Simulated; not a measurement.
**1T-IrS2 monolayer in a perpendicular field**

What dipole does a perpendicular field induce in the 1T-IrS2 monolayer? A positive field points along +c.

Calculated with an electronic-structure code; plane-wave DFT, PBE-D3(BJ), built-in PAW.

### 1. Starting point

The cell holds 3 atoms: 2 S and 1 Ir. Its edges and angles: a = 3.352 Å, b = 3.352 Å, c = 36.228 Å, α = 90.0°, β = 90.0°, γ = 120.0°. Vacuum lies along c.

### 2. Relaxation

The starting cell is a guess, so the in-plane lattice and the atoms are relaxed first, with the slab cut off from its images along the normal.

File input.yaml:

```yaml
crystal:
  lattice:
    - [3.351707, 0.0, 0.0]
    - [-1.6758535, 2.902663408, 0.0]
    - [0.0, 0.0, 36.2277552382]
  atoms:
    - { symbol: S, position: [0.6666666667, 0.3333333333, 0.4637328449] }
    - { symbol: Ir, position: [0.0, 0.0, 0.5], spin: 1.0 }
    - { symbol: S, position: [0.3333333333, 0.6666666667, 0.5362671551] }
  periodic: [true, true, false]
magnetization:
  spin_polarized: true
kpoints:
  mp_grid: { grid: [12, 12, 1] }
hamiltonian:
  xc: pbe
  dispersion: d3bj
scf:
  occupations: { method: fermi_dirac, width: 0.05 }
  convergence: { dr2_threshold: 1.0e-09 }
relax:
  f_tol: 0.004
  max_steps: 90
  cell: {}
output:
  write_potential: true
  write_density: true
  volumetric_format: npy
```

Run with:

```console
$ dft run input.yaml --threads 2 --pin off --max-ram 3072MiB --backend cpu --events-out ev --progress --plain --runs-dir out
```

Numbers of over 12 decimals in the logs are rounded to 6 here.

What it wrote:

```text
Warning: relax.cell: scf.convergence.dr2_threshold = 1e-9 eV is looser than the 1.88134716787e-10 eV advised for a relaxation that steers and ends on the stress (1e-10 eV for each atom of the cell: 3, times the square of relax.cell.stress_2d_tol = 0.05 N/m over 12.6 Å (the atoms' height at the walk's start and 5 Å past either face), 3.960e-2 GPa, over a crystal's default 0.05). What an SCF threshold leaves in a stress goes as its square root, and in the free energy as the threshold itself, and one threshold admits the most on a small cell: [figures from the program's tests cut] Set scf.convergence.dr2_threshold to 1.88134716787e-10 eV or tighter. [rest of the remark cut]
Engine: dft, aarch64-unknown-linux-gnu
Pseudopotentials: kind: paw
Pseudopotential: S, paw, valence charge 6, recommended cutoff 420 eV (normal), S.paw
Pseudopotential: Ir, paw, valence charge 17, recommended cutoff 420 eV (normal), Ir.paw
Functional definition: PBE
  parameter kappa = 0.804
  parameter beta = 0.066725
  exchange = pbe_x(kappa = kappa, mu = beta*pi^2/3)
  correlation = pbe_c(beta = beta)
Crystal: 3 atoms, lattice volume = 352.455 Å³
Basis set: ecut = 420 eV, 6961 PW (Γ), exchange–correlation on 48×48×486 points (8 copies of the dense FFT grid, shifted against one another)
Bands: 19, of which v1, the nominal top of the filled ones, is band 15 counted from 1 (14 counted from 0)
Symmetry: 12 space group operations
Space group: P-3m1 (ITA 164), of the structure as read, at distance tolerance 7.1e-5 Å
Magnetic group: BNS 164.85 (UNI 1315), of the structure as read, at distance tolerance 7.1e-5 Å
k-points: 19 of 144
Non-local potential: S, projectors of the file, l = 0: 2, l = 1: 2, l = 2: 2
Non-local potential: Ir, projectors of the file, l = 0: 3, l = 1: 2, l = 2: 2, l = 3: 1
PAW form: soft (Blöchl's): semilocal exchange-correlation on the pseudo side does not see the compensation charge
PAW one-centre angular grid: S, 110 points (default); XC on 64 Gauss nodes
PAW one-centre angular grid: Ir, 590 points (default); XC on 64 Gauss nodes
Initial density: superposition of atomic densities (neutral atoms: chi_scale 0, normalization atom)
Starting moments: Σ|m| = 1 μB on 1 of 3 sites
Initial wavefunctions: pseudopotential atomic-orbital guess
Functional: x = pbe(κ = 0.804, μ = 0.219515), c = pbe(β = 0.066725)
iter 1 solved again at ethr=2.61e-3 eV; its pass at ethr=3.10e-3 eV (dr2=7.58e-1 eV) is discarded
SCF iter   1: F=—  HF=-13740.566692 eV  |F-HF|=—  |Δ(HF+E_count)|=         —  Δρ=1.28e-2 (↑1.28e-2 ↓8.18e-3)  dr2=7.61e-1  dr2_m=3.12e-2  M=0.964 μB ∫|m|=0.966 μB  β_m=0.30  ethr=2.61e-3  ⟨swp⟩=1.0  Hψ=8274  notcnv=0
Mixer restart at iter 1: flushing history
preconditioner: auto → LDOS  [metal: Δε(μ)=0.028 eV  Ē_g=9.643 eV  σ=0.050 eV  W_gap=0.14  n_scr=20 (ndim 8)  ℏωp=9.1 eV  f_vac=0.814  D(μ)=2.93/eV (n_scr^D=14)]
spin=Collinear: LDOS preconditioning applied to the charge; magnetization (m = ρ↑ − ρ↓) channel mixes plain (no charge-response kernel on spin).
SCF iter   2: F=—  HF=-13740.620761 eV  |F-HF|=—  |Δ(HF+E_count)|=   5.41e-2  Δρ=9.20e-3 (↑9.20e-3 ↓5.56e-3)  dr2=4.02e-1  dr2_m=1.94e-2  M=0.958 μB ∫|m|=0.960 μB  β_m=0.61  ethr=2.61e-3  ⟨swp⟩=2.8  Hψ=879  notcnv=0
SCF iter   3: F=—  HF=-13740.704376 eV  |F-HF|=—  |Δ(HF+E_count)|=   8.36e-2  Δρ=1.90e-3 (↑1.90e-3 ↓1.22e-3)  dr2=2.72e-2  dr2_m=5.36e-3  M=0.926 μB ∫|m|=0.930 μB  β_m=0.80  ethr=1.39e-3  ⟨swp⟩=4.7  Hψ=1750  notcnv=0
SCF iter   4: F=—  HF=-13740.734010 eV  |F-HF|=—  |Δ(HF+E_count)|=         —  Δρ=2.28e-3 (↑2.28e-3 ↓1.97e-3)  dr2=2.26e-2  dr2_m=1.24e-2  M=0.677 μB ∫|m|=0.683 μB  β_m=0.80  ethr=9.39e-5  ⟨swp⟩=4.6  Hψ=2161  notcnv=0
SCF iter   5: F=—  HF=-13740.727581 eV  |F-HF|=—  |Δ(HF+E_count)|=   6.43e-3  Δρ=1.01e-3 (↑9.22e-4 ↓1.01e-3)  dr2=5.72e-3  dr2_m=2.24e-3  M=0.629 μB ∫|m|=0.634 μB  β_m=0.89  ethr=7.78e-5  ⟨swp⟩=4.1  Hψ=1766  notcnv=0
SCF iter   6: F=—  HF=-13740.728403 eV  |F-HF|=—  |Δ(HF+E_count)|=   8.23e-4  Δρ=8.24e-4 (↑8.24e-4 ↓5.77e-4)  dr2=4.07e-3  dr2_m=1.12e-3  M=0.549 μB ∫|m|=0.553 μB  β_m=0.85  ethr=1.97e-5  ⟨swp⟩=3.4  Hψ=1884  notcnv=0
SCF iter   7: F=—  HF=-13740.727723 eV  |F-HF|=—  |Δ(HF+E_count)|=   6.81e-4  Δρ=5.25e-4 (↑5.25e-4 ↓4.04e-4)  dr2=1.87e-3  dr2_m=5.24e-4  M=0.502 μB ∫|m|=0.506 μB  β_m=0.93  ethr=1.40e-5  ⟨swp⟩=2.3  Hψ=1086  notcnv=0
SCF iter   8: F=—  HF=-13740.727269 eV  |F-HF|=—  |Δ(HF+E_count)|=   4.53e-4  Δρ=1.84e-4 (↑1.84e-4 ↓1.68e-4)  dr2=9.41e-5  dr2_m=9.19e-5  M=0.442 μB ∫|m|=0.445 μB  β_m=0.92  ethr=6.44e-6  ⟨swp⟩=3.3  Hψ=1654  notcnv=0
SCF iter   9: F=—  HF=-13740.727269 eV  |F-HF|=—  |Δ(HF+E_count)|=   1.56e-7  Δρ=8.94e-5 (↑7.71e-5 ↓8.94e-5)  dr2=1.01e-5  dr2_m=2.10e-5  M=0.408 μB ∫|m|=0.410 μB  β_m=0.96  ethr=3.24e-7  ⟨swp⟩=3.3  Hψ=1784  notcnv=0
SCF iter  10: F=—  HF=-13740.727289 eV  |F-HF|=—  |Δ(HF+E_count)|=   2.01e-5  Δρ=3.69e-5 (↑3.69e-5 ↓2.82e-5)  dr2=2.13e-6  dr2_m=2.79e-6  M=0.376 μB ∫|m|=0.378 μB  β_m=0.92  ethr=3.47e-8  ⟨swp⟩=3.3  Hψ=1735  notcnv=0
SCF iter  11: F=—  HF=-13740.727291 eV  |F-HF|=—  |Δ(HF+E_count)|=   1.34e-6  Δρ=1.50e-5 (↑1.50e-5 ↓1.18e-5)  dr2=5.42e-7  dr2_m=5.07e-7  M=0.367 μB ∫|m|=0.369 μB  β_m=0.93  ethr=7.36e-9  ⟨swp⟩=3.3  Hψ=1666  notcnv=0
SCF iter  12: F=—  HF=-13740.727291 eV  |F-HF|=—  |Δ(HF+E_count)|=   7.75e-7  Δρ=3.86e-6 (↑3.86e-6 ↓3.30e-6)  dr2=9.10e-8  dr2_m=3.24e-8  M=0.360 μB ∫|m|=0.361 μB  β_m=0.94  ethr=1.87e-9  ⟨swp⟩=3.1  Hψ=1612  notcnv=0
SCF iter  13: F=—  HF=-13740.727291 eV  |F-HF|=—  |Δ(HF+E_count)|=   3.84e-8  Δρ=9.64e-7 (↑9.64e-7 ↓6.24e-7)  dr2=4.81e-9  dr2_m=1.35e-9  M=0.357 μB ∫|m|=0.358 μB  β_m=0.90  ethr=3.14e-10  ⟨swp⟩=3.7  Hψ=1732  notcnv=0
SCF iter  14: F=—  HF=-13740.727291 eV  |F-HF|=—  |Δ(HF+E_count)|=   1.30e-8  Δρ=2.26e-7 (↑2.23e-7 ↓2.26e-7)  dr2=4.72e-10  dr2_m=1.24e-10  M=0.357 μB ∫|m|=0.359 μB  β_m=0.90  ethr=1.66e-11  ⟨swp⟩=3.3  Hψ=1700  notcnv=0
SCF iter  15: F=-13740.727291 eV  HF=-13740.727291 eV  |F-HF|=8.11e-10  |Δ(HF+E_count)|=   2.11e-9  Δρ=4.53e-8 (↑4.53e-8 ↓2.83e-8)  dr2=8.58e-12  dr2_m=2.40e-12  M=0.357 μB ∫|m|=0.359 μB  ethr=1.63e-12  ⟨swp⟩=8.1  Hψ=5657  notcnv=0
SCF 1 converged in 15 iterations: F = -13740.727291 eV  dr2 = 8.58e-12
  greatest PAW one-centre occupation: 1.000 electrons in one spin orbital (limit 2), on the Ir atom at site 1 (counted from 0), in its partial waves of l = 0
[...]
the starting moments were not kept: the SCF closed with an absolute magnetisation of 1.0e-5 μB, where they sum to 1 μB in size (1 site). That is at most 0.1 of that sum. Measured as dr2_m measures the in/out step, that magnetisation stands 2.1e-11 eV from none, at or under the dr2_threshold of 1.0e-9 eV: it is no larger than a step whose dr2_m would equal this threshold.
SCF 3 converged in 9 iterations: F = -13740.927487 eV  dr2 = 7.00e-11
relax step   3: F+E_penalty+E_count = -13740.92748732 eV  Δ(F+E_penalty+E_count) = -6.147e-3 eV  max|allowed force component| = 6.992e-2 eV/Å  Δτ_max = 0.0365 Å  P = +0.137 N/m  Ω = 391.698 Å³  energy of the carried Pulay correction = -9.688e-4 eV  fix = [c, alpha, beta]  reactions: c +0.000 N/m  (9 SCF iters, accepted)
[...]
relax step   4: F+E_penalty+E_count = -13740.92796006 eV  Δ(F+E_penalty+E_count) = -4.727e-4 eV  max|allowed force component| = 6.492e-4 eV/Å  Δτ_max = 0.0077 Å  P = -0.007 N/m  Ω = 391.033 Å³  energy of the carried Pulay correction = -9.533e-4 eV  fix = [c, alpha, beta]  reactions: c -0.000 N/m  (7 SCF iters, accepted)
Initial wavefunctions: pseudopotential atomic-orbital guess (no wavefunctions were taken with the density)
iter 1 solved again at ethr=2.73e-7 eV; its pass at ethr=3.10e-3 eV (dr2=7.92e-5 eV) is discarded
SCF iter   1: F=—  HF=-13740.926847 eV  |F-HF|=—  |Δ(HF+E_count)|=         —  Δρ=7.60e-5 (↑7.60e-5 ↓7.60e-5)  dr2=3.60e-6  dr2_m=2.14e-11  M=0.000 μB ∫|m|=0.000 μB  β_m=0.65  ethr=2.73e-7  ⟨swp⟩=5.6  Hψ=9970  notcnv=0
preconditioner: auto → LDOS  [metal: Δε(μ)=0.099 eV  Ē_g=9.161 eV  σ=0.050 eV  W_gap=0.46  n_scr=18 (ndim 8)  ℏωp=8.6 eV  f_vac=0.826  D(μ)=3.39/eV (n_scr^D=14)]
spin=Collinear: LDOS preconditioning applied to the charge; magnetization (m = ρ↑ − ρ↓) channel mixes plain (no charge-response kernel on spin).
SCF iter   2: F=—  HF=-13740.928658 eV  |F-HF|=—  |Δ(HF+E_count)|=   1.81e-3  Δρ=2.66e-5 (↑2.65e-5 ↓2.66e-5)  dr2=6.88e-7  dr2_m=1.12e-11  M=0.000 μB ∫|m|=0.000 μB  β_m=0.63  ethr=1.24e-8  ⟨swp⟩=3.1  Hψ=1604  notcnv=0
SCF iter   3: F=—  HF=-13740.929056 eV  |F-HF|=—  |Δ(HF+E_count)|=   3.98e-4  Δρ=1.86e-6 (↑1.84e-6 ↓1.86e-6)  dr2=3.65e-8  dr2_m=3.36e-12  M=0.000 μB ∫|m|=0.000 μB  β_m=0.73  ethr=2.37e-9  ⟨swp⟩=3.3  Hψ=1520  notcnv=0
SCF iter   4: F=—  HF=-13740.929080 eV  |F-HF|=—  |Δ(HF+E_count)|=   2.41e-5  Δρ=3.49e-7 (↑3.47e-7 ↓3.49e-7)  dr2=9.08e-10  dr2_m=1.03e-12  M=0.000 μB ∫|m|=0.000 μB  β_m=0.78  ethr=1.26e-10  ⟨swp⟩=4.2  Hψ=1912  notcnv=0
iter 5 met the thresholds in force, and the SCF goes on: an eigenvalue changes by 0.22 meV, over its tolerance of 0.05 meV (output.eigenvalues, Limitations)
SCF iter   5: F=-13740.929080 eV  HF=-13740.929080 eV  |F-HF|=2.65e-8  |Δ(HF+E_count)|=   1.02e-7  Δρ=1.04e-7 (↑1.02e-7 ↓1.04e-7)  dr2=1.88e-10  dr2_m=1.93e-13  M=0.000 μB ∫|m|=0.000 μB  β_m=0.72  ethr=3.13e-12  ⟨swp⟩=15.5  Hψ=6990  notcnv=0
iter 6 met the thresholds in force, and the SCF goes on: an eigenvalue changes by 0.24 meV, over its tolerance of 0.05 meV (output.eigenvalues, Limitations)
SCF iter   6: F=-13740.929080 eV  HF=-13740.929080 eV  |F-HF|=5.58e-9  |Δ(HF+E_count)|=   2.10e-8  Δρ=2.71e-8 (↑2.71e-8 ↓2.34e-8)  dr2=5.27e-12  dr2_m=9.90e-14  M=0.000 μB ∫|m|=0.000 μB  β_m=1.00  ethr=1.00e-12  ⟨swp⟩=7.8  Hψ=4785  notcnv=0
Mixer restart at iter 6: flushing history
SCF iter   7: F=-13740.929080 eV  HF=-13740.929080 eV  |F-HF|=1.51e-10  |Δ(HF+E_count)|=   5.63e-9  Δρ=6.03e-8 (↑5.80e-8 ↓6.03e-8)  dr2=1.19e-10  dr2_m=2.45e-14  M=0.000 μB ∫|m|=0.000 μB  ethr=1.00e-12  ⟨swp⟩=7.9  Hψ=4509  notcnv=0
the starting moments were not kept: the SCF closed with an absolute magnetisation of 6.5e-7 μB, where they sum to 1 μB in size (1 site). That is at most 0.1 of that sum. Measured as dr2_m measures the in/out step, that magnetisation stands 7.4e-14 eV from none, at or under the dr2_threshold of 1.0e-9 eV: it is no larger than a step whose dr2_m would equal this threshold.
SCF 5 converged in 7 iterations: F = -13740.929080 eV  dr2 = 1.19e-10
relax step   5: F+E_penalty+E_count = -13740.92908026 eV  Δ(F+E_penalty+E_count) = -1.120e-3 eV  max|allowed force component| = 1.139e-3 eV/Å  Δτ_max = 0.0000 Å  P = +0.010 N/m  Ω = 391.033 Å³  fix = [c, alpha, beta]  reactions: c +0.000 N/m  stress off target by 9.54e-3 N/m on what of the cell is left free  SCF on the basis re-selected at this cell (its energy is not comparable with the rows above)  (7 SCF iters)
basis re-selected at this cell: Δ(F+E_penalty+E_count) = -1.120e-3 eV, ΔP = +0.016 N/m vs the last step (what re-selecting the basis moved, of the pressure what is left beyond the Pulay correction that the steps carried, after the strain that the cell walked since its last selection, with what the two solves' SCF thresholds leave and, on support functions, any second-order correction that the steps lacked; it is no m [...]
SCF converged after 7 iterations
an eigenvalue changed by more than its tolerance at an iteration that met the thresholds in force, so the SCF went on 2 times, its first undamped step at iteration 6: the last check found none over its tolerance
Magnetization: 0.0000 μB (14.5000 up, 14.5000 down)
Absolute magnetization: 0.0000 μB (∫|ρ↑−ρ↓|, with the PAW one-centre terms)
Spin contamination: 0.0000 ħ² per cell (⟨S²⟩ above its minimum at these occupations)
Per-site moments (μB) at R_I (Å): [(1.0044911358923348e-7, 0.977634), (2.973212269840648e-7, 0.977634), (1.0044911356417564e-7, 0.977634)]
Free energy (F): -13740.929080 eV
Harris-Foulkes:  -13740.929080 eV  (|F-HF|=1.51e-10)
Internal energy: -13740.900579 eV  (E = F + TS)
E sigma→0 (E₀):  -13740.914830 eV
Entropy (-TS):   -0.028501 eV (-9.500 meV/atom)
Fermi energy:    -5.806119 eV
--- Per-component energies (eV) ---
  E_band       = -750.614952
  E_kinetic    = 836.264061
  E_local      = -58323.234519  (includes V_loc(G=0)·N_el)
  E_nonlocal   = 130.039157
  E_hartree    = 28660.968606
  E_xc         = -461.199867
  E_vxc        = -473.628749  (∫ρ·V_xc dr)
  E_paw        = -10424.105309  (= ΣΔE_a)
  E_vpaw       = -241.991029  (= ΣTr[D̂ρ^β])
  E_aug_tail   = 0.000067  (compensation charges beyond the density's cutoff)
  E_ewald      = 25841.159945
  E_disp       = -0.792720  (pairwise vdW)
  E_smearing   = -0.028501  (= −TS)
  E_closure    = 0.000000  (closes the sum)
  Σ components = -13740.929080   (vs F -13740.929080, Δ=0.00e0)
--- Forces (eV/Å), atoms counted from 1 ---
  atom   1  S      0.00000000     0.00000000     0.00113859
  atom   2  Ir    -0.00000000     0.00000000     0.00000000
  atom   3  S     -0.00000000    -0.00000000    -0.00113859
  max |Σ_I F_I| component: 1.05e-30 eV/Å
--- 2D stress c σ (N/m, compression-positive) ---
        0.009537      -0.000000      -0.000000
       -0.000000       0.009537       0.000000
       -0.000000       0.000000       0.000000
  P = ½ c Tr σ = 0.0095 N/m
--- Band table (eV; the first three rows and the last of 38) ---
  k-point 0 ↑: bands = [... 11 lower, -6.9321, -6.4255, -6.4255, -6.1396, -2.0989, -2.0989, -0.7402, -0.5106]
  k-point 1 ↑: bands = [... 11 lower, -6.9019, -6.7639, -6.2758, -5.7505, -2.5781, -2.2382, -0.5627, -0.3523]
  k-point 2 ↑: bands = [... 11 lower, -7.2744, -6.4549, -6.0490, -5.5158, -3.3354, -2.4986, -0.1304, 0.0093]
  k-point 18 ↓: bands = [... 11 lower, -8.4180, -7.6854, -6.0051, -6.0051, -3.1785, -3.1785, 1.2759, 2.9461]
  the weakly bound empty levels are not read free of the cell's end (no_gap_told)
--- Relaxed structure (4 steps of the walk, 4 accepted, 1 SCFs on fresh bases) ---
  F+E_penalty+E_count = -13740.92908026 eV   max|allowed force component| = 1.139e-3 eV/Å   (the final SCF, on the basis selected at the relaxed cell)
  cell:  # Å, volume = 391.0335 Å³
    - [3.530376, 0, 0]
    - [-1.765188, 3.057395, 0]
    - [0, 0, 36.2277552382]
  atoms:
    - { symbol: S, position: [0.666667, 0.333333, 0.466619] }
    - { symbol: Ir, position: [0, 0, 0.5] }
    - { symbol: S, position: [0.333333, 0.666667, 0.533381] }
```

Run time: 54 s. Hardware: 2 threads of Arm Neoverse V1, shared host; peak memory 0.72 GiB.

Step by step:

| step | energy less that of the first step (eV) | largest force component (eV/Å) | volume (Å³) |
| --- | --- | --- | --- |
| 1 | 0.0000 | 0.2313 | 352.46 |
| 2 | -0.1940 | 0.1113 | 384.22 |
| 3 | -0.2002 | 0.0699 | 391.70 |
| 4 | -0.2007 | 0.0006 | 391.03 |
| 5* | -0.2018 | 0.0011 | 391.03 |

Relaxation steps marked * repeat the geometry before them on a plane-wave basis chosen anew for their cell, so energy and pressure can jump there.

The run keeps the 12 symmetry operations that it works with, so distortions that break them were not tested.

| cell as run | before | after | change |
| --- | --- | --- | --- |
| a (Å) | 3.352 | 3.530 | +5.3 % |
| b (Å) | 3.352 | 3.530 | +5.3 % |

The atoms that moved most (Å, along periodic axes as changes of fractional coordinates times the final cell, across vacuum about the mean position):

| atom | dx | dy | dz | length |
| --- | --- | --- | --- | --- |
| S1 | 0.000 | 0.000 | 0.105 | 0.105 |
| S3 | 0.000 | 0.000 | -0.105 | 0.105 |

Final coordinates:

```cif
data_structure
_symmetry_space_group_name_H-M 'P 1'
_symmetry_Int_Tables_number 1
_cell_length_a 3.5304
_cell_length_b 3.5304
_cell_length_c 36.2278
_cell_angle_alpha 90.000
_cell_angle_beta 90.000
_cell_angle_gamma 120.000
_cell_volume 391.03
loop_
_atom_site_label
_atom_site_type_symbol
_atom_site_fract_x
_atom_site_fract_y
_atom_site_fract_z
_atom_site_occupancy
S1 S 0.66667 0.33333 0.46662 1
Ir2 Ir 0.00000 0.00000 0.50000 1
S3 S 0.33333 0.66667 0.53338 1
```

This step gave:

```
energy at zero smearing : -13740.9148 eV
```

The lattice constant a goes from 3.352 to 3.530 Å.

[end of part 1 of 2]

[Logs are printed without paths, hosts, clocks, repeated set-up lines and the standing remarks that a program may print on its own settings, such as how far it seeks lower states.]

[Hosts, paths, dates, database ids (printed as entryN), source tags and the programs' standing remarks are cut or masked in the printed files.]

[Maps of the electrostatic potential energy from the program leave out the sawtooth potential of an applied field or a dipole correction, so their vacuum need not be flat; planar profiles and work functions include it.]
